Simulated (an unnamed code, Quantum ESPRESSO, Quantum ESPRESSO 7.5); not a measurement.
# H-GaAs-H chair, 1 layer: capacitance across a vacuum gap

Wanted: the capacitance of H-GaAs-H chair, 1 layer by the effective screening medium.

Main program and level: Quantum ESPRESSO 7.5; plane-wave DFT, PBE, GBRV ultrasoft pseudopotentials (geometry by the unnamed code with PAW datasets; geometry under PBE).

**1. The starting structure**

The cell holds 4 atoms: 2 H, 1 As and 1 Ga. Cell: a = 3.977 Å, b = 3.977 Å, c = 19.833 Å, α = 90.0°, β = 90.0°, γ = 120.0°. Vacuum lies along c.

This sheet is a model structure: its symmetry is held, and its stability is not tested here.

**2. Relaxation with the unnamed code**

The geometry comes first, from a plane-wave PAW code, so that the later runs on this slab share one structure.

Input file input.yaml:

```yaml
crystal:
  lattice:
    - [3.9765, 0.0, 0.0]
    - [-1.98825, 3.4437500181, 0.0]
    - [0.0, 0.0, 19.8333333333]
  atoms:
    - { symbol: H, position: [0.6666666667, 0.3333333333, 0.4033613445] }
    - { symbol: As, position: [0.6666666667, 0.3333333333, 0.4789915966] }
    - { symbol: Ga, position: [0.3333333333, 0.6666666667, 0.5194957983] }
    - { symbol: H, position: [0.3333333333, 0.6666666667, 0.5966386555] }
kpoints:
  mp_grid: { grid: [12, 12, 1] }
hamiltonian:
  xc: pbe
scf:
  occupations: { method: fermi_dirac, width: 0.05 }
  convergence: { dr2_threshold: 1.0e-08 }
efield:
  axis: 3
  dipole_correction: true
  ramp_position: 0.97
  ramp_width: 0.04
relax:
  f_tol: 0.01
  cell: { fix: [c, alpha, beta] }
output:
  write_potential: true
  write_density: true
  volumetric_format: npy
```

Started as:

```
$ dft run input.yaml --threads 4 --pin off --max-ram 8192MiB --backend cpu --events-out ev --progress --plain --runs-dir out
```

Numbers of over 12 decimals in the logs are rounded to 6 here.

Log:

```text
Warning: relax.cell: scf.convergence.dr2_threshold = 1e-8 eV is looser than the 4e-10 eV advised for a relaxation that steers and ends on the stress (1e-10 eV for each atom of the cell: 4). What an SCF threshold leaves in a stress goes as its square root, and in the free energy as the threshold itself, and one threshold admits the most on a small cell: [figures from the program's tests cut] Set scf.convergence.dr2_threshold to 4e-10 eV or tighter. The threshold is an SCF's pass mark: one that does not reach it within its budget of iterations ends unconverged, or closes short of it on a stop that the run arms, and scf.convergence.dr2_threshold's page says what that costs each kind of run
Engine: dft, aarch64-unknown-linux-gnu
Pseudopotentials: kind: paw
Pseudopotential: H, paw, valence charge 1, recommended cutoff 420 eV (normal), H.paw
Pseudopotential: As, paw, valence charge 15, recommended cutoff 420 eV (normal), As.paw
Pseudopotential: Ga, paw, valence charge 13, recommended cutoff 420 eV (normal), Ga.paw
Functional definition: PBE
  parameter kappa = 0.804
  parameter beta = 0.066725
  exchange = pbe_x(kappa = kappa, mu = beta*pi^2/3)
  correlation = pbe_c(beta = beta)
Crystal: 4 atoms, lattice volume = 271.599 Å³
Basis set: ecut = 420 eV, 5383 PW (Γ), exchange–correlation on 54×54×270 points (8 copies of the dense FFT grid, shifted against one another)
Bands: 19, of which v1, the nominal top of the filled ones, is band 15 counted from 1 (14 counted from 0)
Symmetry: 6 space group operations
Space group: P3m1 (ITA 156), of the structure as read, at distance tolerance 6.5e-5 Å
k-points: 19 of 144 (time reversal used)
Non-local potential: H, projectors of the file, l = 0: 2, l = 1: 1
Non-local potential: As, projectors of the file, l = 0: 2, l = 1: 2, l = 2: 3, l = 3: 1
Non-local potential: Ga, projectors of the file, l = 0: 2, l = 1: 2, l = 2: 3, l = 3: 1
PAW form: soft (Blöchl's): semilocal exchange-correlation on the pseudo side does not see the compensation charge
PAW one-centre angular grid: H, 110 points (default); XC on 64 Gauss nodes
PAW one-centre angular grid: As, 590 points (default); XC on 64 Gauss nodes
PAW one-centre angular grid: Ga, 590 points (default); XC on 64 Gauss nodes
Initial density: superposition of atomic densities (neutral atoms: chi_scale 0, normalization atom), corrected by the library's trained network
Initial wavefunctions: pseudopotential atomic-orbital guess
Functional: x = pbe(κ = 0.804, μ = 0.219515), c = pbe(β = 0.066725)
SCF iter   1: F=—  HF=-8670.922119 eV  |F-HF|=—  |Δ(HF+E_count)|=         —  Δρ=1.23e-3  dr2=7.90e-3  ethr=1.77e-3  p=-0.091 e·Å  D=-6.08e-2 V/Å  ΔV_dip=1.21 eV  dr2_dipole=6.96e-5  V_vac-E_F(+/−)=4.91/3.70 eV  ⟨swp⟩=6.5  Hψ=1946  notcnv=0
efield: sawtooth ramp at fractional position 0.9700 (set: `efield.ramp_position`, or a place that a band, a saddle search or an elastic batch's reference lends), width 0.0400; the density the first Hamiltonian is built on has a dipole p = -0.091 e·Å; the dipole correction subtracts the counter field D = -6.08e-2 V/Å, which shifts the + side's vacuum level by +1.21 eV against the − side's; the planar-averaged density in the ramp window peaks in size at 1.3e-5 e/Å³
preconditioner: auto → Resta (q_TF=auto, 1.890 Å⁻¹)  ε∞=1.5  [insulator: Δε(μ)=1.971 eV  Ē_g=14.035 eV  σ=0.050 eV  W_gap=1.00  n_scr=28 (ndim 8)  ℏωp=10.1 eV  f_vac=0.732  D(μ)=0.00/eV (n_scr^D=0)  ε∞_Penn≈1.5  vacuum switching on, ρ_ref=1.4e-2 e/Å³]
SCF iter   2: F=—  HF=-8670.921697 eV  |F-HF|=—  |Δ(HF+E_count)|=   4.21e-4  Δρ=5.81e-4  dr2=1.43e-3  ethr=2.63e-5  p=-0.087 e·Å  D=-5.80e-2 V/Å  ΔV_dip=1.15 eV  dr2_dipole=2.37e-4  V_vac-E_F(+/−)=4.81/3.65 eV  ⟨swp⟩=2.0  Hψ=779  notcnv=0
SCF iter   3: F=—  HF=-8670.922332 eV  |F-HF|=—  |Δ(HF+E_count)|=   6.35e-4  Δρ=2.77e-4  dr2=5.11e-4  ethr=4.76e-6  p=-0.097 e·Å  D=-6.46e-2 V/Å  ΔV_dip=1.28 eV  dr2_dipole=2.47e-5  V_vac-E_F(+/−)=4.83/3.55 eV  ⟨swp⟩=2.0  Hψ=610  notcnv=0
SCF iter   4: F=—  HF=-8670.922690 eV  |F-HF|=—  |Δ(HF+E_count)|=   3.58e-4  Δρ=1.03e-4  dr2=4.50e-5  ethr=1.70e-6  p=-0.096 e·Å  D=-6.41e-2 V/Å  ΔV_dip=1.27 eV  dr2_dipole=7.60e-6  V_vac-E_F(+/−)=4.78/3.51 eV  ⟨swp⟩=2.0  Hψ=480  notcnv=0
SCF iter   5: F=—  HF=-8670.922727 eV  |F-HF|=—  |Δ(HF+E_count)|=   3.65e-5  Δρ=4.79e-5  dr2=1.46e-5  ethr=1.50e-7  p=-0.098 e·Å  D=-6.53e-2 V/Å  ΔV_dip=1.30 eV  dr2_dipole=1.10e-6  V_vac-E_F(+/−)=4.79/3.49 eV  ⟨swp⟩=2.0  Hψ=585  notcnv=0
SCF iter   6: F=—  HF=-8670.922733 eV  |F-HF|=—  |Δ(HF+E_count)|=   6.02e-6  Δρ=1.70e-5  dr2=1.25e-6  ethr=4.85e-8  p=-0.098 e·Å  D=-6.53e-2 V/Å  ΔV_dip=1.29 eV  dr2_dipole=5.78e-8  V_vac-E_F(+/−)=4.79/3.49 eV  ⟨swp⟩=2.9  Hψ=553  notcnv=0
SCF iter   7: F=—  HF=-8670.922746 eV  |F-HF|=—  |Δ(HF+E_count)|=   1.35e-5  Δρ=3.89e-6  dr2=5.26e-8  ethr=4.17e-9  p=-0.098 e·Å  D=-6.52e-2 V/Å  ΔV_dip=1.29 eV  dr2_dipole=1.84e-9  V_vac-E_F(+/−)=4.79/3.49 eV  ⟨swp⟩=2.0  Hψ=453  notcnv=0
SCF iter   8: F=-8670.922746 eV  HF=-8670.922746 eV  |F-HF|=7.11e-9  |Δ(HF+E_count)|=   2.19e-7  Δρ=6.90e-7  dr2=1.39e-9  ethr=3.33e-11  p=-0.098 e·Å  D=-6.52e-2 V/Å  ΔV_dip=1.29 eV  dr2_dipole=1.36e-11  V_vac-E_F(+/−)=4.79/3.49 eV  ⟨swp⟩=8.7  Hψ=2157  notcnv=0
SCF 1 converged in 8 iterations: F = -8670.922746 eV  dr2 = 1.39e-9
  greatest PAW one-centre occupation: 0.999 electrons in one spin orbital (limit 2), on the As atom at site 1 (counted from 0), in its partial waves of l = 2
relax step   1: F+E_penalty+E_count = -8670.92274642 eV  Δ(F+E_penalty+E_count) = +0.000e0 eV  max|allowed force component| = 4.385e-1 eV/Å  Δτ_max = 0.0000 Å  P = +0.787 GPa  Ω = 271.599 Å³  fix = [c, alpha, beta]  reactions: c +0.780 GPa  (8 SCF iters, accepted)
Crystal: 4 atoms, lattice volume = 279.312 Å³
Basis set: ecut = 420 eV, 5491 PW (Γ), exchange–correlation on 54×54×270 points (8 copies of the dense FFT grid, shifted against one another)
Initial density: handed on by an earlier stage of this run
Initial wavefunctions: those handed on with the density
iter 1 solved again at ethr=1.51e-5 eV; its pass at ethr=3.10e-3 eV (dr2=4.53e-3 eV) is discarded
SCF iter   1: F=—  HF=-8670.957880 eV  |F-HF|=—  |Δ(HF+E_count)|=         —  Δρ=1.12e-3  dr2=4.54e-3  ethr=1.51e-5  p=-0.101 e·Å  D=-6.52e-2 V/Å  ΔV_dip=1.29 eV  dr2_dipole=6.90e-5  V_vac-E_F(+/−)=4.86/3.56 eV  ⟨swp⟩=1.3  Hψ=2351  notcnv=0
[...]
Basis set: ecut = 420 eV, 5563 PW (Γ), exchange–correlation on 60×60×270 points (8 copies of the dense FFT grid, shifted against one another)
Initial wavefunctions: pseudopotential atomic-orbital guess (no wavefunctions were taken with the density)
iter 1 solved again at ethr=5.68e-7 eV; its pass at ethr=3.10e-3 eV (dr2=1.70e-4 eV) is discarded
SCF iter   1: F=—  HF=-8670.955986 eV  |F-HF|=—  |Δ(HF+E_count)|=         —  Δρ=2.58e-4  dr2=6.21e-6  ethr=5.68e-7  p=-0.098 e·Å  D=-6.21e-2 V/Å  ΔV_dip=1.23 eV  dr2_dipole=3.32e-14  V_vac-E_F(+/−)=5.09/3.86 eV  ⟨swp⟩=2.8  Hψ=2786  notcnv=0
efield: sawtooth ramp at fractional position 0.9700 (set: `efield.ramp_position`, or a place that a band, a saddle search or an elastic batch's reference lends), width 0.0400; the density the first Hamiltonian is built on has a dipole p = -0.098 e·Å; the dipole correction subtracts the counter field D = -6.21e-2 V/Å, which shifts the + side's vacuum level by +1.23 eV against the − side's; the planar-averaged density in the ramp window peaks in size at 3.4e-6 e/Å³
preconditioner: auto → Resta (q_TF=auto, 1.874 Å⁻¹)  ε∞=1.5  [insulator: Δε(μ)=1.667 eV  Ē_g=13.851 eV  σ=0.050 eV  W_gap=1.00  n_scr=28 (ndim 8)  ℏωp=9.8 eV  f_vac=0.734  D(μ)=0.00/eV (n_scr^D=0)  ε∞_Penn≈1.5  vacuum switching on, ρ_ref=1.4e-2 e/Å³]
SCF iter   2: F=—  HF=-8670.961856 eV  |F-HF|=—  |Δ(HF+E_count)|=   5.87e-3  Δρ=1.30e-4  dr2=1.88e-6  ethr=2.07e-8  p=-0.098 e·Å  D=-6.22e-2 V/Å  ΔV_dip=1.23 eV  dr2_dipole=1.97e-8  V_vac-E_F(+/−)=5.09/3.86 eV  ⟨swp⟩=2.8  Hψ=651  notcnv=0
SCF iter   3: F=—  HF=-8670.964328 eV  |F-HF|=—  |Δ(HF+E_count)|=   2.47e-3  Δρ=4.68e-5  dr2=4.78e-7  ethr=6.26e-9  p=-0.098 e·Å  D=-6.22e-2 V/Å  ΔV_dip=1.23 eV  dr2_dipole=5.90e-8  V_vac-E_F(+/−)=5.09/3.86 eV  ⟨swp⟩=2.7  Hψ=631  notcnv=0
SCF iter   4: F=—  HF=-8670.964868 eV  |F-HF|=—  |Δ(HF+E_count)|=   5.40e-4  Δρ=8.87e-6  dr2=2.40e-7  ethr=1.59e-9  p=-0.098 e·Å  D=-6.21e-2 V/Å  ΔV_dip=1.23 eV  dr2_dipole=4.27e-8  V_vac-E_F(+/−)=5.09/3.86 eV  ⟨swp⟩=2.3  Hψ=601  notcnv=0
iter 5 met the thresholds in force, and the SCF goes on: an eigenvalue changes by 13.01 meV, over its tolerance of 3.16 meV (output.eigenvalues, Limitations)
SCF iter   5: F=-8670.964898 eV  HF=-8670.964896 eV  |F-HF|=2.24e-6  |Δ(HF+E_count)|=   2.77e-5  Δρ=2.23e-6  dr2=8.26e-9  ethr=3.33e-11  p=-0.098 e·Å  D=-6.22e-2 V/Å  ΔV_dip=1.23 eV  dr2_dipole=9.74e-10  V_vac-E_F(+/−)=5.09/3.86 eV  ⟨swp⟩=10.1  Hψ=2617  notcnv=0
iter 6 met the thresholds in force, and the SCF goes on: an eigenvalue changes by 6.28 meV, over its tolerance of 3.16 meV (output.eigenvalues, Limitations)
SCF iter   6: F=-8670.964898 eV  HF=-8670.964897 eV  |F-HF|=7.99e-7  |Δ(HF+E_count)|=   1.45e-6  Δρ=8.70e-7  dr2=9.28e-10  ethr=2.75e-11  p=-0.098 e·Å  D=-6.21e-2 V/Å  ΔV_dip=1.23 eV  dr2_dipole=7.57e-12  V_vac-E_F(+/−)=5.09/3.86 eV  ⟨swp⟩=6.8  Hψ=2292  notcnv=0
Mixer restart at iter 6: flushing history
SCF iter   7: F=-8670.964898 eV  HF=-8670.964898 eV  |F-HF|=1.01e-9  |Δ(HF+E_count)|=   7.99e-7  Δρ=3.19e-7  dr2=7.89e-10  ethr=3.09e-12  p=-0.098 e·Å  D=-6.22e-2 V/Å  ΔV_dip=1.23 eV  dr2_dipole=1.40e-10  V_vac-E_F(+/−)=5.09/3.86 eV  ⟨swp⟩=6.9  Hψ=2154  notcnv=0
SCF 6 converged in 7 iterations: F = -8670.964898 eV  dr2 = 7.89e-10
relax step   6: F+E_penalty+E_count = -8670.96489802 eV  Δ(F+E_penalty+E_count) = -2.062e-3 eV  max|allowed force component| = 1.085e-3 eV/Å  Δτ_max = 0.0000 Å  P = +0.003 GPa  Ω = 285.793 Å³  fix = [c, alpha, beta]  reactions: c +0.000 GPa  stress off target by 4.78e-3 GPa on what of the cell is left free  SCF on the basis re-selected at this cell (its energy is not comparable with the rows above)  (7 SCF iters)
basis re-selected at this cell: Δ(F+E_penalty+E_count) = -2.062e-3 eV, ΔP = +0.004 GPa vs the last step (what re-selecting the basis moved, of the pressure what is left beyond the Pulay correction that the steps carried, after the strain that the cell walked since its last selection, with what the two solves' SCF thresholds leave and, on support functions, any second-order correction that the steps lacked; it is no measure of the basis error at this ecutwfc). The dense FFT grid was sized anew with the basis: this SCF ran on 30×30×135 points, the steps before it on 27×27×135, so part of this shift can come from that change (see relax.cell in the input reference). [rest of the remark cut]
WARN: The output density's exchange-correlation potential varies sharply where the density is thin. Do not read a vacuum level from v_tot or v_xc, or from such a field of the output density. On a cell that repeats whose density bears no net charge and no dipole along the vacuum's axis use v_es (v_loc + v_h of the components); under efield.dipole_correction with no amplitude use v_es + v_field, which holds any externa [...]
SCF converged after 7 iterations
an eigenvalue changed by more than its tolerance at an iteration that met the thresholds in force, so the SCF went on 2 times, its first undamped step at iteration 6: the last check found none over its tolerance
Free energy (F): -8670.964898 eV
Harris-Foulkes:  -8670.964898 eV  (|F-HF|=1.01e-9)
Internal energy: -8670.964898 eV  (E = F + TS)
E sigma→0 (E₀):  -8670.964898 eV
Fermi energy:    -2.289684 eV
Dipole field:    D = -0.062139 V/Å  (p = -0.098141 e·Å, saw-weighted, corrected)
Work function:   Φ+ = 5.0903 eV   Φ− = 3.8579 eV
Levels:          The Fermi level and band energies are counted from a zero that moves with the ramp; work functions are not
--- Per-component energies (eV) ---
  E_band       = -625.446972
  E_kinetic    = 244.007294
  E_local      = -18076.662068  (includes V_loc(G=0)·N_el)
  E_nonlocal   = -242.749002
  E_hartree    = 8894.600810
  E_xc         = -164.918857
  E_vxc        = -158.583721  (∫ρ·V_xc dr)
  E_paw        = -3825.391349  (= ΣΔE_a)
  E_vpaw       = -180.954446  (= ΣTr[D̂ρ^β])
  E_aug_tail   = -0.002387  (compensation charges beyond the density's cutoff)
  E_efield     = 0.003049  (sawtooth field / dipole correction)
  E_vefield    = 0.296254  (∫n·V_field dr)
  E_ewald      = 4500.147611
  E_smearing   = -0.000000  (= −TS)
  E_closure    = -0.000000  (closes the sum)
  Σ components = -8670.964898   (vs F -8670.964898, Δ=0.00e0)
--- Forces (eV/Å), atoms counted from 1 ---
  atom   1  H     -0.00000000     0.00000000     0.00046896
  atom   2  As    -0.00000000    -0.00000000    -0.00108726
  atom   3  Ga    -0.00000000     0.00000000     0.00043589
  atom   4  H      0.00000000     0.00000000     0.00017495
  max |Σ_I F_I| component: 7.47e-6 eV/Å
--- Stress (GPa, compression-positive) ---
        0.004779       0.000000      -0.000000
        0.000000       0.004779       0.000000
       -0.000000       0.000000       0.000089
  P = ⅓ Tr σ = 0.0032 GPa (0.032 kbar)
--- Band table (eV; the first three rows and the last of 19) ---
  k-point 0: bands = [... 11 lower, -8.7978, -5.2408, -3.1480, -3.1480, -1.4787, 0.6551, 1.8457, 1.8885]
  k-point 1: bands = [... 11 lower, -8.7823, -5.2848, -3.7551, -3.2655, -0.8659, 0.6828, 1.7157, 1.9271]
  k-point 2: bands = [... 11 lower, -8.7514, -5.5324, -4.5361, -3.5500, -0.2095, 0.7927, 1.8008, 2.1268]
  k-point 18: bands = [... 11 lower, -9.1510, -6.8511, -5.9542, -4.8935, 1.3447, 1.6721, 2.1681, 3.4651]
--- Relaxed structure (5 steps of the walk, 4 accepted, 1 SCFs on fresh bases) ---
  F+E_penalty+E_count = -8670.96489802 eV   max|allowed force component| = 1.085e-3 eV/Å   (the final SCF, on the basis selected at the relaxed cell)
  cell:  # Å, volume = 285.7930 Å³
    - [4.079083, 0.0, 0]
    - [-2.039542, 3.532590, 0]
    - [0, 0, 19.8333333333]
  atoms:
    - { symbol: H, position: [0.666667, 0.333333, 0.402650] }
    - { symbol: As, position: [0.666667, 0.333333, 0.479308] }
    - { symbol: Ga, position: [0.333333, 0.666667, 0.518887] }
    - { symbol: H, position: [0.333333, 0.666667, 0.597642] }
```

Elapsed: 15 s, on 4 threads of Arm Neoverse V2, shared host; peak memory 0.57 GiB.

The steps of the relaxation:

| step | energy less that of the first step (eV) | largest force component (eV/Å) | pressure (GPa) | volume (Å³) |
| --- | --- | --- | --- | --- |
| 1 | 0.0000 | 0.4385 | 0.79 | 271.60 |
| 2 | -0.0339 | 0.1300 | 0.29 | 279.31 |
| 3 | -0.0396 | 0.0630 | 0.04 | 285.72 |
| 4 | -0.0297 | 0.3741 | -0.15 | 286.07 |
| 5 | -0.0401 | 0.0010 | 0.00 | 285.79 |
| 6* | -0.0422 | 0.0011 | 0.00 | 285.79 |

Relaxation steps marked * repeat the geometry before them on a plane-wave basis chosen anew for their cell, so energy and pressure can jump there. Relaxation step 4 was tried and not accepted.

Forces are held to the 6 operations that the run works with; a distortion that breaks them can't arise in this run.

| cell as run | before | after | change |
| --- | --- | --- | --- |
| a (Å) | 3.977 | 4.079 | +2.6 % |
| b (Å) | 3.977 | 4.079 | +2.6 % |

The atoms that moved most (Å, along periodic axes as changes of fractional coordinates times the final cell, across vacuum about the mean position):

| atom | dx | dy | dz | length |
| --- | --- | --- | --- | --- |
| H4 | 0.000 | 0.000 | 0.020 | 0.020 |
| H1 | 0.000 | 0.000 | -0.014 | 0.014 |
| Ga3 | 0.000 | 0.000 | -0.012 | 0.012 |
| As2 | 0.000 | 0.000 | 0.006 | 0.006 |

Final coordinates:

```xyz
4
Lattice="4.0791 0.0000 0.0000 -2.0395 3.5326 0.0000 0.0000 0.0000 19.8333" Properties=species:S:1:pos:R:3
H     2.0395    1.1775    7.9859
As    2.0395    1.1775    9.5063
Ga    0.0000    2.3551   10.2913
H     0.0000    2.3551   11.8532
```

Numbers from this step:

| Item | Value |
| --- | --- |
| free energy | -8670.9649 eV |
| Fermi energy | -2.290 eV |
| gap by band count | 1.669 eV |
| symmetry operations | 6 |
| dipole along the normal | -0.09814 e·Å |
| vacuum level at the upper face over a Fermi level inside the gap | 5.090 eV |
| vacuum level at the lower face over a Fermi level inside the gap | 3.858 eV |

[end of part 1 of 5]

[Logs are printed without paths, hosts, clocks, repeated set-up lines and the standing remarks that a program may print on its own settings, such as how far it seeks lower states.]

[Hosts, paths, dates, database ids (printed as entryN), source tags and the programs' standing remarks are cut or masked in the printed files.]

[Maps of the electrostatic potential energy from the unnamed code leave out the sawtooth potential of an applied field or a dipole correction, so their vacuum need not be flat; planar profiles and work functions include it.]
